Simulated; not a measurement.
# Calculated records

### Simulated STM of Cr monolayer on Ir(100), started antiferromagnetic

The cell holds 10 atoms: 8 Ir and 2 Cr. Cell: a = 3.840 Å, b = 3.840 Å, c = 24.664 Å, α = 90.0°, β = 90.0°, γ = 90.0°. Vacuum lies along c.

```xyz
10
Lattice="3.8400 0.0000 0.0000 0.0000 3.8400 0.0000 0.0000 0.0000 24.6637" Properties=species:S:1:pos:R:3
Ir    0.0000    0.0000    8.5000
Ir    1.9200    1.9200    8.5000
Ir    0.0000    1.9200   10.4200
Ir    1.9200    0.0000   10.4200
Ir    0.0000    0.0000   12.3448
Ir    1.9200    1.9200   12.3448
Ir    0.0000    1.9200   14.3420
Ir    1.9200    0.0000   14.3420
Cr    0.0000    0.0000   16.1112
Cr    1.9200    1.9200   16.1112
```

- method: plane-wave DFT, PBE, built-in PAW; Tersoff-Hamann images (and 3 further levels or steps)
- program: unnamed code
- settings of one run: cutoff 420 eV, 16×16×1 k-mesh, Fermi-Dirac occupations, smearing width 0.05 eV, collinear spin, surface Cr monolayer on Ir(100), started antiferromagnetic, biases (-0.05, -0.4, -1.2, 0.05, 0.4, 1.2) V, heights (3, 4.5) Å, PAW set soft 2, starting moments 0 0 0 0 0 0 0 0 3 -3 μB
- cost: 6 runs, 14 min in all on 4 threads of Intel Xeon Platinum 8375C at 2.90GHz (Ice Lake), shared host (the runs of this entry)
- notes: The run is spin-polarised, with a total moment of 0.00 μB a cell (absolute 6.41). The program’s warnings: xc potential rough in thin density. Windows of 0.1 eV or less hold few states of the mesh, so their images are sensitive to sampling. The in-plane cell was held at the value typed in, not relaxed. Spin-orbit coupling is left out, which matters for the bands of elements this heavy.
- work function: 4.44 eV
- filled states, sample bias -0.05 V, setpoint the mean density at 3 Å: corrugation 0.040 Å, highest over Ir
- filled states, sample bias -0.05 V, setpoint the mean density at 4.5 Å: corrugation 0.0082 Å, too flat to name a site
- filled states, sample bias -0.4 V, setpoint the mean density at 3 Å: corrugation 0.087 Å, highest over Ir
- filled states, sample bias -0.4 V, setpoint the mean density at 4.5 Å: corrugation 0.024 Å, highest over Ir
- filled states, sample bias -1.2 V, setpoint the mean density at 3 Å: corrugation 0.021 Å, highest over Ir
- filled states, sample bias -1.2 V, setpoint the mean density at 4.5 Å: corrugation 0.012 Å, highest over Ir
- empty states, sample bias +0.05 V, setpoint the mean density at 3 Å: corrugation 0.030 Å, highest 1.3 Å off the nearest upper atom (Cr)
- empty states, sample bias +0.05 V, setpoint the mean density at 4.5 Å: corrugation 0.0051 Å, too flat to name a site
- empty states, sample bias +0.4 V, setpoint the mean density at 3 Å: corrugation 0.015 Å, highest 1.3 Å off the nearest upper atom (Cr)
- empty states, sample bias +0.4 V, setpoint the mean density at 4.5 Å: corrugation 0.0015 Å, too flat to name a site
- empty states, sample bias +1.2 V, setpoint the mean density at 3 Å: corrugation 0.093 Å, highest over Cr
- empty states, sample bias +1.2 V, setpoint the mean density at 4.5 Å: corrugation 0.023 Å, highest over Cr

The bright spots lie over Ir in the filled states and over a site between the upper atoms or, by bias and height, over Cr in the empty states, with corrugations from 0.0015 to 0.093 Å. Between 3 and 5 Å the density falls as exp(−2κz) with κ from 1.02 to 1.16 Å⁻¹, so the current drops by a factor of 7.7 to 10 per ångström.

[Logs are printed without paths, hosts, clocks, repeated set-up lines and the standing remarks that a program may print on its own settings, such as how far it seeks lower states.]

[Hosts, paths, dates, database ids (printed as entryN), source tags and the programs' standing remarks are cut or masked in the printed files.]
